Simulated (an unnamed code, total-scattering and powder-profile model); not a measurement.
# Ca₃VP: what the settings do to G(r)

Space group Pm-3m (no. 221), a = 5.4180 Å.

```
site  atom    x    y    z
  1a     V    0    0    0
  3c    Ca  1/2  1/2    0
  1b     P  1/2  1/2  1/2
```

The structure is made up (other elements in a known structure type) and was relaxed with DFT (PBEsol) in that symmetry; it need not be stable.

Simulated PDF in the usual small-box form: Gaussian pair peaks weighted by bi bj/⟨b⟩² (atomic numbers for X-rays), the baseline −4πρ₀r, resolution damping and a Fourier cut at Qmax. Base settings: neutron weights, Uiso V 0.0049, Ca 0.0046, P 0.0056 Å², Qmax 35 Å⁻¹, Qdamp 0.017 Å⁻¹, Qbroad 0.017 Å⁻¹, δ₂ 2.5 Å², r up to 8.0 Å.

Maxima of clear prominence from the shortest distance on (24 at most), r in Å (G in Å⁻²): 2.71 (6.2), 3.83 (6.6), 5.42 (3.9), 6.06 (8.5), 6.64 (6.1), 7.66 (5.3).

Change: Qmax removed.

Maxima: 2.71 (6.2), 3.83 (6.6), 5.42 (3.9), 6.06 (8.5), 6.64 (6.1), 7.66 (5.3). Against the base, the maximum nearest 2.71 Å goes from 6.2 to 6.2 Å⁻² (shells may merge or split there), the r.m.s. of G beyond 5.6 Å goes from 3.27 to 3.27 and the largest change of G is +0.0 Å⁻², at 2.7 Å. Qmax sets the resolution: a lower cut widens all peaks alike and adds ripples of period 2π/Qmax.

Change: the radiation to x-rays.

Maxima: 2.71 (2.3), 3.83 (11.1), 4.69 (0.7), 5.42 (2.6), 6.06 (2.6), 6.64 (11.0), 7.66 (3.5). Against the base, the maximum nearest 2.71 Å goes from 6.2 to 2.3 Å⁻² (shells may merge or split there), the r.m.s. of G beyond 5.6 Å goes from 3.27 to 3.35 and the largest change of G is -5.9 Å⁻², at 6.0 Å. Distances stay, weights change with bi bj. V scatters neutrons with a negative length, so pairs with the other elements lower G in the neutron run, where the deepest near point is -2.3 Å⁻² at 6.36 Å.

Change: Qdamp to 0.005.

Maxima: 2.71 (6.2), 3.83 (6.6), 5.42 (3.9), 6.06 (8.5), 6.64 (6.2), 7.66 (5.3). Against the base, the maximum nearest 2.71 Å goes from 6.2 to 6.2 Å⁻² (shells may merge or split there), the r.m.s. of G beyond 5.6 Å goes from 3.27 to 3.29 and the largest change of G is +0.0 Å⁻², at 6.0 Å. Qdamp scales G by exp(−(Qdamp r)²/2), so it lowers the near peaks least.

Change: δ₂ to 0.

Maxima: 2.71 (4.9), 3.83 (5.9), 5.42 (3.7), 6.06 (8.1), 6.64 (5.9), 7.66 (5.1). Against the base, the maximum nearest 2.71 Å goes from 6.2 to 4.9 Å⁻² (shells may merge or split there), the r.m.s. of G beyond 5.6 Å goes from 3.27 to 3.18 and the largest change of G is -1.3 Å⁻², at 2.7 Å. δ₂ narrows mostly the nearest peaks, as correlated motion does.

**Question.** One more setting was changed from the base, and the maxima became 2.71 (4.5), 3.27 (-0.4), 3.83 (5.1), 4.39 (-0.9), 4.88 (-1.1), 5.42 (3.7), 6.03 (6.7), 6.63 (3.9), 7.65 (2.3). Which, and how?

Against the base, the maximum nearest 2.71 Å goes from 6.2 to 4.5 Å⁻² (shells may merge or split there), the r.m.s. of G beyond 5.6 Å goes from 3.27 to 2.83, the largest change of G is -2.9 Å⁻², at 7.7 Å and the ripple well below the shortest distance goes from 0.01 to 0.31. The change: Qmax to 12. Qmax sets the resolution: a lower cut widens all peaks alike and adds ripples of period 2π/Qmax.

Measured cost of a run of the study that this comes from (unnamed code, cell relaxation, PBEsol, spin-polarised, Ca3VP, 5 atoms, k-mesh 5×5×5, cutoff 420 eV): 7.6 s on 4 threads of Arm Neoverse V2, shared host.

[Logs are printed without paths, hosts, clocks, repeated set-up lines and the standing remarks that a program may print on its own settings, such as how far it seeks lower states.]

[A formula made up here can match a known compound.]
